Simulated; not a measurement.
## Simulated STM of Au(110)-(2x1)-Na surface alloy

Wanted: filled- and empty-state images of Au(110)-(2x1)-Na surface alloy.

Program: an electronic-structure code. Level of theory: plane-wave DFT, PBE-D3(BJ), built-in PAW, in the first sound run; inputs show where later runs differ. Results are calculated unless marked as measured.

### 1. The structure

The cell holds 10 atoms: 9 Au and 1 Na. Cell: a = 4.080 Å, b = 5.770 Å, c = 23.550 Å, α = 90.0°, β = 90.0°, γ = 90.0°. Vacuum lies along c.

### 2. Relaxing the slab

The structure is relaxed first, because levels and dipoles at a surface follow the positions of the outer atoms.

The input, input.yaml:

```yaml
crystal:
  lattice:
    - [4.08, 0.0, 0.0]
    - [0.0, 5.7699913345, 0.0]
    - [0.0, 0.0, 23.5499913345]
  atoms:
    - { symbol: Au, position: [0.0, 0.0, 0.3609343154] }
    - { symbol: Au, position: [0.0, 0.5, 0.3609343154] }
    - { symbol: Au, position: [0.5, 0.25, 0.4221868999] }
    - { symbol: Au, position: [0.5, 0.75, 0.4221868999] }
    - { symbol: Au, position: [0.0, 0.0, 0.4834394844] }
    - { symbol: Au, position: [0.0, 0.5, 0.4834394844] }
    - { symbol: Au, position: [0.5, 0.25, 0.5446920688] }
    - { symbol: Au, position: [0.5, 0.75, 0.5446920688] }
    - { symbol: Au, position: [0.0, 0.0, 0.6059446533] }
    - { symbol: Na, position: [0.0, 0.5, 0.6390656846] }
kpoints:
  mp_grid: { grid: [7, 5, 1] }
hamiltonian:
  xc: pbe
  dispersion: d3bj
scf:
  occupations: { method: fermi_dirac, width: 0.1 }
  convergence: { dr2_threshold: 1.0e-08 }
efield:
  axis: 3
  dipole_correction: true
  ramp_position: 0.97
  ramp_width: 0.06
relax:
  f_tol: 0.015
  max_steps: 90
  constraints: [{ sites: [0, 1, 2, 3] }]
output:
  write_potential: true
  write_density: true
  volumetric_format: npy
```

The run is started by

```sh
> dft run input.yaml --threads 4 --pin off --max-ram 6144MiB --backend cpu --events-out ev --progress --plain --runs-dir out
```

Numbers of over 12 decimals in the logs are rounded to 6 here.

Output:

```text
Engine: dft, x86_64-unknown-linux-gnu
Pseudopotentials: kind: paw
Pseudopotential: Au, paw, valence charge 19, recommended cutoff 420 eV (normal), Au.paw
Pseudopotential: Na, paw, valence charge 9, recommended cutoff 420 eV (normal), Na.paw
Functional definition: PBE
  parameter kappa = 0.804
  parameter beta = 0.066725
  exchange = pbe_x(kappa = kappa, mu = beta*pi^2/3)
  correlation = pbe_c(beta = beta)
Crystal: 10 atoms, lattice volume = 554.404 Å³
Basis set: ecut = 420 eV, 10853 PW (Γ), exchange–correlation on 60×80×320 points (8 copies of the dense FFT grid, shifted against one another)
Bands: 108, of which v1, the nominal top of the filled ones, is band 90 counted from 1 (89 counted from 0)
Symmetry: 4 space group operations
Space group: Pmm2 (ITA 25), of the structure as read, at distance tolerance 8.2e-5 Å
k-points: 12 of 35
Non-local potential: Au, projectors of the file, l = 0: 3, l = 1: 2, l = 2: 2, l = 3: 1
Non-local potential: Na, projectors of the file, l = 0: 3, l = 1: 2, l = 2: 1
PAW form: soft (Blöchl's): semilocal exchange-correlation on the pseudo side does not see the compensation charge
PAW one-centre angular grid: Au, 590 points (default); XC on 64 Gauss nodes
PAW one-centre angular grid: Na, 110 points (default); XC on 64 Gauss nodes
Initial density: superposition of atomic densities (neutral atoms: chi_scale 0, normalization atom), corrected by the library's trained network
Initial wavefunctions: pseudopotential atomic-orbital guess
Functional: x = pbe(κ = 0.804, μ = 0.219515), c = pbe(β = 0.066725)
SCF iter   1: F=—  HF=-119832.937742 eV  |F-HF|=—  |Δ(HF+E_count)|=         —  Δρ=2.36e-3  dr2=4.65e-1  ethr=1.77e-3  p=0.221 e·Å  D=7.21e-2 V/Å  ΔV_dip=-1.70 eV  dr2_dipole=1.85e-1  V_vac-E_F(+/−)=2.83/4.53 eV  ⟨swp⟩=6.8  Hψ=5241  notcnv=0  defer=46
efield: sawtooth ramp at fractional position 0.9700 (set: `efield.ramp_position`, or a place that a band, a saddle search or an elastic batch's reference lends), width 0.0600; the density the first Hamiltonian is built on has a dipole p = 0.221 e·Å; the dipole correction subtracts the counter field D = 7.21e-2 V/Å, which shifts the + side's vacuum level by -1.70 eV against the − side's; the planar-averaged density in the ramp window peaks in size at 1.0e-5 e/Å³
preconditioner: auto → LDOS  [metal: Δε(μ)=0.015 eV  Ē_g=8.996 eV  σ=0.100 eV  W_gap=0.04  n_scr=118 (ndim 8)  ℏωp=16.2 eV  f_vac=0.624  D(μ)=3.28/eV (n_scr^D=6)  β→1.0]
SCF iter   2: F=—  HF=-119832.939861 eV  |F-HF|=—  |Δ(HF+E_count)|=   2.12e-3  Δρ=1.84e-3  dr2=5.48e-2  ethr=2.58e-4  p=0.289 e·Å  D=9.43e-2 V/Å  ΔV_dip=-2.22 eV  dr2_dipole=3.83e-3  V_vac-E_F(+/−)=2.75/4.98 eV  ⟨swp⟩=2.7  Hψ=2096  notcnv=0  defer=87
SCF iter   3: F=—  HF=-119832.931474 eV  |F-HF|=—  |Δ(HF+E_count)|=   8.39e-3  Δρ=6.03e-4  dr2=4.04e-3  ethr=3.04e-5  p=0.282 e·Å  D=9.20e-2 V/Å  ΔV_dip=-2.17 eV  dr2_dipole=1.92e-4  V_vac-E_F(+/−)=2.73/4.90 eV  ⟨swp⟩=2.0  Hψ=1930  notcnv=0  defer=87
SCF iter   4: F=—  HF=-119832.930699 eV  |F-HF|=—  |Δ(HF+E_count)|=   7.75e-4  Δρ=1.33e-4  dr2=2.37e-4  ethr=2.25e-6  p=0.284 e·Å  D=9.27e-2 V/Å  ΔV_dip=-2.18 eV  dr2_dipole=7.07e-5  V_vac-E_F(+/−)=2.73/4.91 eV  ⟨swp⟩=2.6  Hψ=2219  notcnv=0  defer=87
SCF iter   5: F=—  HF=-119832.930701 eV  |F-HF|=—  |Δ(HF+E_count)|=   1.99e-6  Δρ=4.07e-5  dr2=1.42e-5  ethr=1.32e-7  p=0.285 e·Å  D=9.31e-2 V/Å  ΔV_dip=-2.19 eV  dr2_dipole=1.36e-7  V_vac-E_F(+/−)=2.73/4.92 eV  ⟨swp⟩=2.2  Hψ=1800  notcnv=0  defer=87
SCF iter   6: F=—  HF=-119832.930716 eV  |F-HF|=—  |Δ(HF+E_count)|=   1.48e-5  Δρ=1.59e-5  dr2=2.56e-6  ethr=7.86e-9  p=0.286 e·Å  D=9.32e-2 V/Å  ΔV_dip=-2.20 eV  dr2_dipole=1.49e-10  V_vac-E_F(+/−)=2.73/4.92 eV  ⟨swp⟩=2.0  Hψ=1925  notcnv=0  defer=85
SCF iter   7: F=—  HF=-119832.930717 eV  |F-HF|=—  |Δ(HF+E_count)|=   1.13e-6  Δρ=5.84e-6  dr2=3.36e-7  ethr=1.42e-9  p=0.286 e·Å  D=9.33e-2 V/Å  ΔV_dip=-2.20 eV  dr2_dipole=2.57e-9  V_vac-E_F(+/−)=2.73/4.92 eV  ⟨swp⟩=2.0  Hψ=1822  notcnv=0  defer=85
SCF iter   8: F=—  HF=-119832.930717 eV  |F-HF|=—  |Δ(HF+E_count)|=   1.52e-7  Δρ=2.07e-6  dr2=3.98e-8  ethr=1.87e-10  p=0.286 e·Å  D=9.33e-2 V/Å  ΔV_dip=-2.20 eV  dr2_dipole=6.14e-10  V_vac-E_F(+/−)=2.73/4.92 eV  ⟨swp⟩=2.2  Hψ=1889  notcnv=0  defer=85
SCF iter   9: F=-119832.930717 eV  HF=-119832.930717 eV  |F-HF|=4.42e-8  |Δ(HF+E_count)|=   4.05e-8  Δρ=7.52e-7  dr2=2.64e-9  ethr=5.56e-12  p=0.286 e·Å  D=9.33e-2 V/Å  ΔV_dip=-2.20 eV  dr2_dipole=1.87e-11  V_vac-E_F(+/−)=2.73/4.92 eV  ⟨swp⟩=9.9  Hψ=8847  notcnv=0
SCF 1 converged in 9 iterations: F = -119832.930717 eV  dr2 = 2.64e-9
  greatest PAW one-centre occupation: 1.000 electrons in one spin orbital (limit 2), on the Au atom at site 7 (counted from 0), in its partial waves of l = 0
relax step   1: F+E_penalty+E_count = -119832.93071741 eV  Δ(F+E_penalty+E_count) = +0.000e0 eV  max|allowed force component| = 6.922e-1 eV/Å  Δτ_max = 0.0000 Å  (9 SCF iters, accepted)
Initial density: handed on by an earlier stage of this run
Initial wavefunctions: those handed on with the density
iter 1 solved again at ethr=7.95e-5 eV; its pass at ethr=3.10e-3 eV (dr2=1.43e-1 eV) is discarded
SCF iter   1: F=—  HF=-119833.178101 eV  |F-HF|=—  |Δ(HF+E_count)|=         —  Δρ=5.23e-3  dr2=1.41e-1  ethr=7.95e-5  p=0.286 e·Å  D=9.33e-2 V/Å  ΔV_dip=-2.20 eV  dr2_dipole=7.91e-3  V_vac-E_F(+/−)=2.77/4.97 eV  ⟨swp⟩=2.0  Hψ=5128  notcnv=0  defer=87
efield: sawtooth ramp at fractional position 0.9700 (set: `efield.ramp_position`, or a place that a band, a saddle search or an elastic batch's reference lends), width 0.0600; the density the first Hamiltonian is built on has a dipole p = 0.286 e·Å; the dipole correction subtracts the counter field D = 9.33e-2 V/Å, which shifts the + side's vacuum level by -2.20 eV against the − side's; the planar-averaged density in the ramp window peaks in size at 8.6e-6 e/Å³
preconditioner: auto → LDOS  [metal: Δε(μ)=0.108 eV  Ē_g=8.977 eV  σ=0.100 eV  W_gap=0.25  n_scr=118 (ndim 8)  ℏωp=16.2 eV  f_vac=0.624  D(μ)=3.44/eV (n_scr^D=6)  β→1.0]
SCF iter   2: F=—  HF=-119833.175389 eV  |F-HF|=—  |Δ(HF+E_count)|=   2.71e-3  Δρ=2.87e-3  dr2=1.21e-1  ethr=7.85e-5  p=0.287 e·Å  D=9.36e-2 V/Å  ΔV_dip=-2.20 eV  dr2_dipole=8.19e-3  V_vac-E_F(+/−)=2.76/4.97 eV  ⟨swp⟩=2.0  Hψ=2306  notcnv=0  defer=87
SCF iter   3: F=—  HF=-119833.149493 eV  |F-HF|=—  |Δ(HF+E_count)|=   2.59e-2  Δρ=6.90e-4  dr2=3.66e-3  ethr=6.70e-5  p=0.289 e·Å  D=9.43e-2 V/Å  ΔV_dip=-2.22 eV  dr2_dipole=6.90e-5  V_vac-E_F(+/−)=2.75/4.97 eV  ⟨swp⟩=2.0  Hψ=1957  notcnv=0  defer=87
[...]
SCF iter   6: F=—  HF=-119833.193387 eV  |F-HF|=—  |Δ(HF+E_count)|=   1.17e-5  Δρ=1.02e-5  dr2=2.21e-6  ethr=9.40e-9  p=0.256 e·Å  D=8.37e-2 V/Å  ΔV_dip=-1.97 eV  dr2_dipole=9.20e-7  V_vac-E_F(+/−)=2.99/4.96 eV  ⟨swp⟩=2.0  Hψ=1822  notcnv=0  defer=89
SCF iter   7: F=—  HF=-119833.193463 eV  |F-HF|=—  |Δ(HF+E_count)|=   7.66e-5  Δρ=6.28e-6  dr2=4.45e-7  ethr=1.23e-9  p=0.257 e·Å  D=8.37e-2 V/Å  ΔV_dip=-1.97 eV  dr2_dipole=4.14e-8  V_vac-E_F(+/−)=2.99/4.96 eV  ⟨swp⟩=2.0  Hψ=1889  notcnv=0  defer=89
SCF iter   8: F=—  HF=-119833.193463 eV  |F-HF|=—  |Δ(HF+E_count)|=   1.49e-7  Δρ=1.48e-6  dr2=1.64e-8  ethr=2.47e-10  p=0.257 e·Å  D=8.37e-2 V/Å  ΔV_dip=-1.97 eV  dr2_dipole=4.70e-10  V_vac-E_F(+/−)=2.99/4.96 eV  ⟨swp⟩=2.0  Hψ=1818  notcnv=0  defer=89
SCF iter   9: F=-119833.193463 eV  HF=-119833.193463 eV  |F-HF|=1.57e-8  |Δ(HF+E_count)|=   1.74e-8  Δρ=5.05e-7  dr2=1.86e-9  ethr=5.56e-12  p=0.257 e·Å  D=8.37e-2 V/Å  ΔV_dip=-1.97 eV  dr2_dipole=2.37e-12  V_vac-E_F(+/−)=2.99/4.96 eV  ⟨swp⟩=9.9  Hψ=8676  notcnv=0
SCF 3 converged in 9 iterations: F = -119833.193463 eV  dr2 = 1.86e-9
relax step   3: F+E_penalty+E_count = -119833.19346342 eV  Δ(F+E_penalty+E_count) = -4.458e-2 eV  max|allowed force component| = 4.546e-2 eV/Å  Δτ_max = 0.1974 Å  (9 SCF iters, accepted)
SCF iter   1: F=—  HF=-119833.196184 eV  |F-HF|=—  |Δ(HF+E_count)|=         —  Δρ=7.70e-4  dr2=3.55e-3  ethr=6.51e-6  p=0.257 e·Å  D=8.37e-2 V/Å  ΔV_dip=-1.97 eV  dr2_dipole=2.50e-4  V_vac-E_F(+/−)=2.98/4.96 eV  ⟨swp⟩=4.1  Hψ=3390  notcnv=0  defer=92
efield: sawtooth ramp at fractional position 0.9700 (set: `efield.ramp_position`, or a place that a band, a saddle search or an elastic batch's reference lends), width 0.0600; the density the first Hamiltonian is built on has a dipole p = 0.257 e·Å; the dipole correction subtracts the counter field D = 8.37e-2 V/Å, which shifts the + side's vacuum level by -1.97 eV against the − side's; the planar-averaged density in the ramp window peaks in size at 1.1e-5 e/Å³
preconditioner: auto → LDOS  [metal: Δε(μ)=0.075 eV  Ē_g=9.113 eV  σ=0.100 eV  W_gap=0.18  n_scr=118 (ndim 8)  ℏωp=16.2 eV  f_vac=0.629  D(μ)=3.43/eV (n_scr^D=6)  β→1.0]
SCF iter   2: F=—  HF=-119833.196404 eV  |F-HF|=—  |Δ(HF+E_count)|=   2.20e-4  Δρ=5.05e-4  dr2=4.12e-3  ethr=1.97e-6  p=0.251 e·Å  D=8.19e-2 V/Å  ΔV_dip=-1.93 eV  dr2_dipole=2.20e-4  V_vac-E_F(+/−)=3.03/4.96 eV  ⟨swp⟩=2.0  Hψ=2502  notcnv=0  defer=92
SCF iter   3: F=—  HF=-119833.195539 eV  |F-HF|=—  |Δ(HF+E_count)|=   8.65e-4  Δρ=1.12e-4  dr2=8.51e-5  ethr=1.97e-6  p=0.251 e·Å  D=8.21e-2 V/Å  ΔV_dip=-1.93 eV  dr2_dipole=3.51e-7  V_vac-E_F(+/−)=3.03/4.96 eV  ⟨swp⟩=2.0  Hψ=1944  notcnv=0  defer=92
SCF iter   4: F=—  HF=-119833.195532 eV  |F-HF|=—  |Δ(HF+E_count)|=   7.69e-6  Δρ=4.28e-5  dr2=1.92e-5  ethr=4.73e-8  p=0.251 e·Å  D=8.18e-2 V/Å  ΔV_dip=-1.93 eV  dr2_dipole=3.79e-8  V_vac-E_F(+/−)=3.03/4.96 eV  ⟨swp⟩=3.0  Hψ=2558  notcnv=0  defer=92
SCF iter   5: F=—  HF=-119833.195472 eV  |F-HF|=—  |Δ(HF+E_count)|=   6.01e-5  Δρ=9.63e-6  dr2=1.35e-6  ethr=1.07e-8  p=0.250 e·Å  D=8.17e-2 V/Å  ΔV_dip=-1.92 eV  dr2_dipole=9.88e-8  V_vac-E_F(+/−)=3.03/4.96 eV  ⟨swp⟩=2.0  Hψ=1802  notcnv=0  defer=92
SCF iter   6: F=—  HF=-119833.195590 eV  |F-HF|=—  |Δ(HF+E_count)|=   1.19e-4  Δρ=3.51e-6  dr2=2.26e-7  ethr=7.50e-10  p=0.250 e·Å  D=8.16e-2 V/Å  ΔV_dip=-1.92 eV  dr2_dipole=3.07e-8  V_vac-E_F(+/−)=3.04/4.96 eV  ⟨swp⟩=2.0  Hψ=1882  notcnv=0  defer=92
SCF iter   7: F=—  HF=-119833.195590 eV  |F-HF|=—  |Δ(HF+E_count)|=   6.93e-8  Δρ=9.18e-7  dr2=1.05e-8  ethr=1.26e-10  p=0.250 e·Å  D=8.16e-2 V/Å  ΔV_dip=-1.92 eV  dr2_dipole=2.42e-9  V_vac-E_F(+/−)=3.04/4.96 eV  ⟨swp⟩=2.0  Hψ=1808  notcnv=0  defer=92
SCF iter   8: F=-119833.195590 eV  HF=-119833.195590 eV  |F-HF|=3.17e-9  |Δ(HF+E_count)|=   1.56e-8  Δρ=3.85e-7  dr2=1.70e-9  ethr=5.56e-12  p=0.250 e·Å  D=8.16e-2 V/Å  ΔV_dip=-1.92 eV  dr2_dipole=1.35e-10  V_vac-E_F(+/−)=3.04/4.96 eV  ⟨swp⟩=9.2  Hψ=8444  notcnv=0
SCF 4 converged in 8 iterations: F = -119833.195590 eV  dr2 = 1.70e-9
relax step   4: F+E_penalty+E_count = -119833.19559034 eV  Δ(F+E_penalty+E_count) = -2.127e-3 eV  max|allowed force component| = 1.163e-2 eV/Å  Δτ_max = 0.0417 Å  (8 SCF iters, accepted)
NSCF: frozen V_eff on 12 k-points
the band table was solved once a step of the walk had ended and its energy, with any forces and stress, was formed, with the checks that follow a solve (7172 applications of the Hamiltonian). They found nothing against the state; the energy, forces and stress were not computed again (output.eigenvalues in the input reference)
SCF converged after 8 iterations
Free energy (F): -119833.195590 eV
Harris-Foulkes:  -119833.195590 eV  (|F-HF|=3.17e-9)
Internal energy: -119833.085543 eV  (E = F + TS)
E sigma→0 (E₀):  -119833.140567 eV
Entropy (-TS):   -0.110048 eV (-11.005 meV/atom)
Fermi energy:    3.077933 eV
Dipole field:    D = 0.081632 V/Å  (p = 0.250106 e·Å, saw-weighted, corrected)
Work function:   Φ+ = 3.0356 eV   Φ− = 4.9581 eV
Levels:          The Fermi level and band energies are counted from a zero that moves with the ramp; work functions are not
--- Per-component energies (eV) ---
  E_band       = -5024.547221
  E_kinetic    = 5561.840745
  E_local      = -255363.638363  (includes V_loc(G=0)·N_el)
  E_nonlocal   = 783.359553
  E_hartree    = 124902.321837
  E_xc         = -2086.527099
  E_vxc        = -2520.462908  (∫ρ·V_xc dr)
  E_paw        = -87625.012544  (= ΣΔE_a)
  E_vpaw       = -3297.437524  (= ΣTr[D̂ρ^β])
  E_aug_tail   = 0.012935  (compensation charges beyond the density's cutoff)
  E_efield     = 0.010208  (sawtooth field / dipole correction)
  E_vefield    = 7.133971  (∫n·V_field dr)
  E_ewald      = 93998.724807
  E_disp       = -4.177623  (pairwise vdW)
  E_smearing   = -0.110048  (= −TS)
  E_closure    = -0.000000  (closes the sum)
  Σ components = -119833.195590   (vs F -119833.195590, Δ=0.00e0)
--- Forces (eV/Å), atoms counted from 1 ---
  atom   1  Au    -0.00000000    -0.00000000     0.11510364
  atom   2  Au     0.00000000     0.00000000     0.36631194
  atom   3  Au    -0.00000000     0.21243024    -0.24299868
  atom   4  Au     0.00000000    -0.21243024    -0.24299868
  atom   5  Au    -0.00000000     0.00000000    -0.00660145
  atom   6  Au     0.00000000    -0.00000000    -0.00408373
  atom   7  Au    -0.00000000    -0.00069378     0.00045986
  atom   8  Au     0.00000000     0.00069378     0.00045986
  atom   9  Au     0.00000000    -0.00000000     0.01162650
  atom  10  Na    -0.00000000     0.00000000     0.00273703
  max |Σ_I F_I| component: 1.63e-5 eV/Å
--- Band table (eV; the first three rows and the last of 12) ---
  k-point 0: bands = [... 86 lower, 1.5660, 1.6300, 2.8800, 3.1709, 3.5569, 3.7738, 4.0841, 4.9999, ... 14 higher]
  k-point 1: bands = [... 86 lower, 1.4522, 1.5139, 1.7474, 1.9356, 3.5716, 4.0610, 5.0162, 5.6683, ... 14 higher]
  k-point 2: bands = [... 86 lower, 1.2274, 1.3346, 1.5251, 2.0662, 2.7615, 4.3490, 5.3218, 6.1576, ... 14 higher]
  k-point 11: bands = [... 86 lower, 1.4338, 1.8690, 2.2594, 2.6394, 3.1127, 3.2864, 4.0101, 4.1690, ... 14 higher]
--- Relaxed structure (4 steps of the walk, 4 accepted, 0 SCFs on fresh bases) ---
  F+E_penalty+E_count = -119833.19559034 eV   max|allowed force component| = 1.163e-2 eV/Å
  atoms:
    - { symbol: Au, position: [0.0, 0.0, 0.360934] }
    - { symbol: Au, position: [0.0, 0.5, 0.360934] }
    - { symbol: Au, position: [0.500000, 0.25, 0.422187] }
    - { symbol: Au, position: [0.500000, 0.75, 0.422187] }
    - { symbol: Au, position: [0, 0, 0.482613] }
    - { symbol: Au, position: [0, 0.5, 0.490061] }
    - { symbol: Au, position: [0.500000, 0.255655, 0.551888] }
    - { symbol: Au, position: [0.500000, 0.744345, 0.551888] }
    - { symbol: Au, position: [0, 0, 0.602181] }
    - { symbol: Na, position: [0, 0.5, 0.627458] }
```

Elapsed: 34 s, on 4 threads of Intel Xeon 6975P-C (Granite Rapids), shared host; peak memory 1.7 GiB.

The steps of the relaxation:

```tsv
step	energy less that of the first step (eV)	largest force component (eV/Å)
1	0.0000	0.6922
2	-0.2182	0.3445
3	-0.2627	0.0455
4	-0.2649	0.0116
```

The run keeps the 4 symmetry operations that it works with, so distortions that break them were not tested.

The atoms that moved most (Å):

```tsv
atom	dx	dy	dz	length
Na10	0.000	0.000	-0.273	0.273
Au7	0.000	0.033	0.169	0.173
Au8	0.000	-0.033	0.169	0.173
Au6	0.000	0.000	0.156	0.156
Au9	0.000	0.000	-0.089	0.089
Au5	0.000	0.000	-0.019	0.019
```

This step gave:

```
energy at zero smearing        : -119833.1406 eV
work function, upper face      : 3.036 eV
work function, lower face      : 4.958 eV
dipole along the normal        : 0.2501 e·Å
step between the vacuum levels : -1.922 eV
```

The relaxation took 4 steps and lowered the energy by 0.26 eV; the largest force on the free atoms ends at 0.012 eV/Å.

The work function of the upper face is 3.04 eV.

(Part 1 of 3 ends here.)

[Logs are printed without paths, hosts, clocks, repeated set-up lines and the standing remarks that a program may print on its own settings, such as how far it seeks lower states.]

[Hosts, paths, dates, database ids (printed as entryN), source tags and the programs' standing remarks are cut or masked in the printed files.]
